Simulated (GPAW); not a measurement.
Computed results, one entry a study.

### Work function of N/Ta(110) at several levels

The cell holds 5 atoms: 4 Ta and 1 N. Its edges and angles: a = 2.867 Å, b = 2.867 Å, c = 26.831 Å, α = 90.0°, β = 90.0°, γ = 70.5°. Vacuum lies along c.

```
Ta N
1.0
     2.34052   -1.65500    0.00000
     2.34052    1.65500    0.00000
     0.00000    0.00000   26.83128
Ta N
4 1
Cartesian
  0.0000 0.0000 9.0000
  2.3405 0.0000 11.3405
  -0.0053 0.0000 13.6551
  2.2449 0.0000 16.1476
  3.9977 0.0000 17.0572
```

- method: GPAW, PAW setups; slab in vacuum (and 2 further levels or steps)
- program: GPAW 26.7.0
- settings of one run: mode pw, cutoff 500 eV, PBE, k mesh (12, 12), fermi-dirac smearing, smearing width 0.1 eV, nbands 160, dipole on, probe 6.8 Å
- cost: 9 runs, 3.1 h in all on 1 thread of Arm Neoverse V1, shared host (the runs of this entry)
- notes: The in-plane lattice was kept as typed, which isn’t the functional’s own and leaves some strain; spin-orbit coupling and temperature are left out.
- work function, upper and lower face: 5.587 and 4.810 eV
- dipole along the normal: -0.0337 e Å

With plane waves and PBE the work function is 5.59 eV on the upper face and 4.81 eV on the lower. The two faces differ by 0.78 eV, the step that the slab's dipole makes (e p/(ε0 A) gives 0.79 eV), so the dipole layer is needed.

[Logs are printed without paths, hosts, clocks, repeated set-up lines and the standing remarks that a program may print on its own settings, such as how far it seeks lower states.]

[Hosts, paths, dates, database ids (printed as entryN), source tags and the programs' standing remarks are cut or masked in the printed files.]
